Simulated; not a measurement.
# Si(111) with F on 50 % of the top atoms and H on the rest: bands and core levels, part 2 of 2

What would XPS and angle-resolved spectra of Si(111) with F on 50 % of the top atoms and H on the rest look like?

DFT, PBE, plane-wave PAW, default files, scalar-relativistic.

So far, gap on the k-mesh (eV): step 2 (relaxation) 1.05.

## (3) Bands by layer (continued)

From the valence-band maximum. The planar mean, electrostatic potential by z:

z (Å), planar mean, electrostatic potential (eV) and a bar from the least value:
```
        0        5.2 #############################
        1        4.7 ############################
        2        4.6 ############################
        3        4.6 ############################
        4        4.6 ############################
        5        4.6 ############################
        6        4.5 ############################
        7        2.1 ########################
        8       -4.1 #############
        9      -11.0 
       10        0.0 ####################
       11       -2.0 ################
       12      -11.2 
       13       -2.1 ################
       14        0.1 ####################
       15      -11.1 
       16       -4.2 #############
       17        1.3 ######################
       18        5.4 ##############################
       19        5.7 ##############################
       20        5.7 ##############################
       21        5.7 ##############################
       22        5.7 ##############################
       23        5.7 ##############################
```

Shapes are the site's partial DOS without matrix elements, which overweights lines from ligand s bands. Table of intensity by emission energy less the core level's binding energy, zero at the valence-band maximum; read off at these points; 7 of 9 lines; values in % of the unpolarised maximum:

```csv
emission energy less the core level's binding energy (eV),F K,"F K, E along x","F K, E along y","F K, E along z",Si K-beta,"Si K-beta, E along x","Si K-beta, E along y"
-26.0,0.203,0.0621,0.0622,0.483,0.387,0.158,0.158
-25.0,0.366,0.0686,0.0687,0.961,0.645,0.189,0.189
-24.0,0.368,0.0761,0.0763,0.952,0.652,0.206,0.206
-23.0,0.225,0.0850,0.0852,0.504,0.431,0.211,0.211
-22.0,0.168,0.0955,0.0957,0.314,0.331,0.228,0.228
-21.0,0.158,0.108,0.108,0.256,0.310,0.255,0.255
-20.0,0.165,0.123,0.124,0.248,0.323,0.291,0.291
-19.0,0.183,0.142,0.142,0.264,0.357,0.339,0.339
-18.0,0.210,0.166,0.166,0.298,0.409,0.400,0.400
-17.0,0.248,0.195,0.196,0.353,0.485,0.483,0.483
-16.0,0.301,0.234,0.235,0.435,0.594,0.599,0.599
-15.0,0.377,0.285,0.286,0.559,0.758,0.772,0.772
-14.0,0.491,0.356,0.358,0.760,1.03,1.05,1.05
-13.0,0.680,0.458,0.460,1.12,1.55,1.60,1.60
-12.0,1.06,0.613,0.616,1.96,2.93,3.04,3.04
-11.0,2.07,0.875,0.882,4.45,6.65,7.01,7.02
-10.0,4.55,1.37,1.39,10.9,12.2,13.2,13.2
-9.0,9.51,2.33,2.34,23.9,15.7,17.3,17.3
-8.0,17.1,4.66,4.63,41.9,15.8,17.0,16.9
-7.0,30.0,15.0,14.7,60.2,24.4,23.7,23.7
-6.0,62.3,69.8,74.2,42.9,30.2,29.1,29.4
-5.4,99.8,135,131,33.0,30.2,29.5,28.9
-5.3,99.2,135,131,31.3,30.5,29.7,29.0
-5.0,81.7,111,107,26.9,32.4,30.9,30.5
-4.0,19.6,22.9,23.6,12.3,58.6,54.5,54.5
-3.0,11.6,14.7,14.9,5.27,87.5,86.0,86.0
-2.0,8.65,11.3,11.1,3.63,99.9,102,102
-1.0,4.59,5.94,5.91,1.91,62.0,68.6,68.7
0.0,1.54,2.01,1.86,0.749,19.7,25.2,25.0
1.0,0.722,0.826,0.817,0.522,5.12,5.80,5.78
```

Shapes are the site's partial DOS without matrix elements, which overweights lines from ligand s bands. Emission peaks, by row:

```csv
line,energy (eV),height (%)
F K,-5.374,100
"F K, E along x",-5.324,135.8
"F K, E along y",-5.374,131.8
"F K, E along z",-7.074,60.52
Si K-beta,-2.074,100
"Si K-beta, E along x",-2.124,102.5
"Si K-beta, E along y",-6.074,29.4
"Si K-beta, E along y",-2.124,102.7
"Si K-beta, E along z",-6.174,32.4
"Si K-beta, E along z",-1.874,96.14
"Si L2,3",-9.324,100
"Si L2,3",-6.624,69.79
```

Recipe: projected DOS times atomic cross section and asymmetry factor (linear light, 0° from the polarisation), occupied states only, Fermi edge at 77 K, a Lorentzian width of 0.1 eV growing by 0.08 eV per eV of binding energy, and a resolution of 0.15 eV. Each atom is damped by exp[−depth/(λ cos θ)], θ = 30° from the normal, λ from the universal curve. Curves are cut 10 eV under the photon energy, above any shell that the free atom's threshold puts out of reach, or at the lower edge of the window: 11.2 eV at 21.2 eV, 26.4 eV at 40.8 eV, 26.4 eV at 150 eV, 26.4 eV at 1486.7 eV and 26.4 eV at 9251.7 eV. Matrix elements of the solid and inelastic losses aren't modelled, nor non-dipole terms, which matter above 3 keV.

How the area divides among the shells (%):

```csv
shell,21.2 eV,40.8 eV,150 eV,1486.7 eV,9251.7 eV
F 2s,0.0,4.8,17.4,24.8,18.4
F 2p,46.9,72.2,42.6,3.8,0.3
H 1s,29.9,3.9,0.5,0.1,0.0
Si 3s,8.9,9.6,14.7,56.8,78.8
Si 3p,14.3,9.5,24.8,14.6,2.4
```

Regions along c: top from 13.9 to 21.2 Å, middle from 10.3 to 13.9 Å, bottom from 3.0 to 10.3 Å.

States with weight above 0.08 nearest the zero at K of the zone, within the window kept, -7.5 to 5.0 eV (levels that the program groups as degenerate share a row):

```csv
E (eV),"weight, total","weight, top","weight, middle","weight, bottom"
-2.76,0.17,0.13,0.03,0.01
-2.42,0.09,0.04,0.04,0.01
-2.29,0.97,0.11,0.46,0.40
-2.20,0.78,0.28,0.43,0.07
-1.81,0.14,0.07,0.07,0.01
2.10,0.76,0.21,0.42,0.13
2.54,0.52,0.11,0.21,0.20
2.60,0.51,0.15,0.19,0.17
2.65,0.75,0.16,0.27,0.32
2.80,0.41,0.09,0.17,0.15
```

States with weight above 0.08 nearest the zero at Γ of the zone, within the window kept, -7.5 to 5.0 eV (levels that the program groups as degenerate share a row):

```csv
E (eV),"weight, total","weight, top","weight, middle","weight, bottom"
-1.99,0.09,0.04,0.03,0.03
-1.40,0.89,0.22,0.35,0.31
-0.89,1.00,0.15,0.61,0.23
-0.89,0.99,0.14,0.61,0.24
-0.44,0.99,0.41,0.07,0.51
-0.43,0.99,0.40,0.07,0.51
-0.01,0.99,0.37,0.37,0.25
0.00,0.99,0.39,0.36,0.23
1.57,0.35,0.24,0.08,0.02
1.81,0.70,0.15,0.36,0.20
```

States with weight above 0.08 nearest the zero at M of the zone, within the window kept, -7.5 to 5.0 eV (levels that the program groups as degenerate share a row):

```csv
E (eV),"weight, total","weight, top","weight, middle","weight, bottom"
-1.83,0.50,0.19,0.05,0.26
-1.80,0.50,0.15,0.19,0.16
-1.30,0.50,0.18,0.20,0.12
-1.25,0.50,0.22,0.19,0.10
1.05,0.50,0.12,0.28,0.10
1.09,0.50,0.10,0.28,0.12
1.56,0.50,0.14,0.20,0.16
1.72,0.50,0.21,0.03,0.26
1.73,0.50,0.21,0.08,0.21
1.82,0.50,0.11,0.17,0.22
```

The largest force component on a free atom is 0.018 eV/Å, so the atoms are at rest for these settings too.

## (4) Core holes

XPS shifts tell sites apart. Each chosen atom gets a core hole in a self-consistent pass of its own.

The input, input.yaml:

```yaml
crystal:
  lattice:
    - [7.6791796437, 0.0, 0.0]
    - [3.8395898218, 6.6503646517, 0.0]
    - [0.0, 0.0, 24.1437769138]
  atoms:
    - { symbol: F, position: [0.0005636903, -0.0011273806, 0.7104197728] }
    - { symbol: F_h, position: [0.5005636903, -0.0011273806, 0.7104197728] }
    - { symbol: H, position: [-0.0005894913, 0.5011789827, 0.7063011263] }
    - { symbol: H, position: [0.4994105087, 0.5011789827, 0.7063011263] }
    - { symbol: Si_h, position: [2.01248e-05, -4.02497e-05, 0.6428376064] }
    - { symbol: Si, position: [0.5000201248, -4.02497e-05, 0.6428376064] }
    - { symbol: Si, position: [0.0002496994, 0.4995006012, 0.644194613] }
    - { symbol: Si_h, position: [0.5002496994, 0.4995006012, 0.644194613] }
    - { symbol: Si_h, position: [0.8327656315, 0.3344687369, 0.6118020312] }
    - { symbol: Si, position: [0.3327656315, 0.3344687369, 0.6118020312] }
    - { symbol: Si, position: [0.8341654677, 0.8316690645, 0.6115276635] }
    - { symbol: Si, position: [0.3341654677, 0.8316690645, 0.6115276635] }
    - { symbol: Si, position: [0.8334901313, 0.3330197373, 0.5138789017] }
    - { symbol: Si, position: [0.3334901313, 0.3330197373, 0.5138789017] }
    - { symbol: Si, position: [0.8331782711, 0.8336434579, 0.5135358839] }
    - { symbol: Si, position: [0.3331782711, 0.8336434579, 0.5135358839] }
    - { symbol: Si_h, position: [0.1665307074, 0.1669385853, 0.4806399775] }
    - { symbol: Si, position: [0.6665307074, 0.1669385853, 0.4806399775] }
    - { symbol: Si, position: [0.1668110541, 0.6663778917, 0.4806255884] }
    - { symbol: Si, position: [0.6668110541, 0.6663778917, 0.4806255884] }
    - { symbol: Si, position: [0.1666666665, 0.166666667, 0.382862757] }
    - { symbol: Si, position: [0.6666666665, 0.166666667, 0.382862757] }
    - { symbol: Si, position: [0.1666666665, 0.666666667, 0.382862757] }
    - { symbol: Si, position: [0.6666666665, 0.666666667, 0.382862757] }
    - { symbol: Si, position: [0.0, 0.0, 0.350400852] }
    - { symbol: Si, position: [0.5, 0.0, 0.350400852] }
    - { symbol: Si, position: [0.0, 0.5, 0.350400852] }
    - { symbol: Si, position: [0.5, 0.5, 0.350400852] }
    - { symbol: H, position: [0.0, 0.0, 0.289929783] }
    - { symbol: H, position: [0.5, 0.0, 0.289929783] }
    - { symbol: H, position: [0.0, 0.5, 0.289929783] }
    - { symbol: H, position: [0.5, 0.5, 0.289929783] }
kpoints:
  mp_grid: { grid: [3, 3, 1] }
scf:
  occupations: { method: fermi_dirac, width: 0.02 }
  n_extra_bands: 23
hamiltonian:
  xc: pbe
  pseudopotentials: { kind: paw }
output:
  forces: true
  write_potential: true
  volumetric_format: []
  core_levels:
    shells: { F_h: "1s", Si_h: "2p" }
    counted_from: conduction_bottom
    add_spin: false
efield:
  axis: 3
  dipole_correction: true
```

Run with:

```
$ dft run input.yaml --threads 4 --pin off --max-ram 11264MiB --backend cpu --events-out ev --progress --plain --runs-dir out
```

Run time: 2.5 min. Hardware: 4 threads of Arm Neoverse V2, shared host; peak memory 2.3 GiB.

This step gave:

```
Fermi energy        : 0.01116 eV
symmetry operations : 1
```

Levels are total-energy differences with one electron taken from the core. The electron stays in the lowest empty state, so these are excitation energies, not binding energies. The hole's nearest image is 7.7 Å away, and the holes carry no spin, so absolute levels are rough.

```csv
atom,region,shell,level (eV),shift (eV),j lines (eV),doubts
F2,adsorbate,1s,684.99,-,-,-
Si5,layer 1,2p,100.77,+0.84,101.17 / 100.56,-
Si8,layer 1,2p,100.03,+0.11,100.44 / 99.83,-
Si9,layer 2,2p,99.89,-0.03,100.30 / 99.68,-
Si17,middle,2p,99.92,+0.00,100.33 / 99.72,-
```

Levels of p, d and f shells are means over their two j lines, weighted by degeneracy; the splitting comes from the atom's own solve. Shifts count from the last listed atom of each element. With the electron kept in the cell, its attraction to the hole differs by site and enters these shifts.

The Si 2p lines of the listed atoms alone (other atoms of the cell aren't counted), as Gaussians 0.5 eV wide, no depth weighting. The intensity by Si 2p level; read off at these points:

```csv
Si 2p level (eV),intensity (%)
98.80,0.00917
98.90,0.0602
99.00,0.322
99.10,1.37
99.20,4.72
99.30,13.2
99.40,29.7
99.50,54.3
99.60,80.6
99.70,97.7
99.74,99.9
99.80,97.7
99.90,82.8
100.00,64.9
100.10,55.6
100.20,58.7
100.30,68.3
100.40,75.4
100.44,75.8
100.50,73.1
100.60,61.0
100.70,43.8
100.80,28.5
100.90,19.5
101.00,17.1
101.10,17.7
101.20,17.4
101.30,14.4
101.40,9.71
101.50,5.26
101.60,2.28
101.70,0.792
101.80,0.221
101.90,0.0493
102.00,0.00880
```

## (5) Results

- ionisation potential: 5.68 eV (upper face; lower face 4.63 eV)
- electron affinity (Kohn–Sham): 4.63 eV (slab's lowest empty level against the upper vacuum)
- Si core shifts among the listed atoms, from the last listed one: -0.03 to +0.84 eV

**Reading.** The valence top of Si(111) with F on 50 % of the top atoms and H on the rest lies 5.68 eV (upper face; lower face 4.63 eV) below the vacuum and the lowest empty level 4.63 eV below the vacuum of the upper face. Only the strongest levels a point were stored, too few to count surface states. The upper face's value lies 1.06 eV above that of the hydrogen-covered lower face; the difference is the dipole step of the groups. Core shifts: Si -0.03 to +0.84 eV. Among the sites run, the most bound Si 2p level is that of Si5 (layer 1), bonded to 3 Si and 1 F; the least bound, 0.88 eV shallower, that of Si9 (layer 2), bonded to 4 Si. That is the order that electronegative neighbours give as a rule, though screening of the hole enters too. These are excitation energies with the electron kept in the cell, so its attraction to the hole, which differs by site, enters the order. At 21.2 eV the valence spectrum has its highest listed peaks within 10.8 eV at 1.7 eV (mixed, Si 3p leading), 2.9 eV (mixed, H 1s leading), 3.7 eV (H 1s), 5.3 eV (F 2p) and 6.7 eV (F 2p). At 1486.7 eV the valence spectrum has its highest listed peaks within 13 eV at 1.7 eV (Si 3p), 2.3 eV (Si 3p), 5.4 eV (Si 3s), 6.7 eV (Si 3s) and 9.2 eV (Si 3s). The shell named is the one with most of the intensity, cross sections included, not always the one with most states there. In the main run, from 1486.7 eV towards hard X-rays the Si 3s share grows by 22 points, as its cross section falls more slowly with photon energy than those of the shells it gains on. The spectra rest on a 3×3×1 mesh, so closely spaced maxima can be ripples of the mesh. The slab's own atoms span 7.1 Å, so bulk bands appear as a few quantum-well levels, and states of the two faces can mix. The affinity uses the Kohn–Sham gap, which is too small, so the true affinity is lower and the true ionisation potential usually higher.

[Logs are printed without paths, hosts, clocks, repeated set-up lines and the standing remarks that a program may print on its own settings, such as how far it seeks lower states.]

[Hosts, paths, dates, database ids (printed as entryN), source tags and the programs' standing remarks are cut or masked in the printed files.]

[Maps of the electrostatic potential energy from the program leave out the sawtooth potential of an applied field or a dipole correction, so their vacuum need not be flat; work functions include it.]
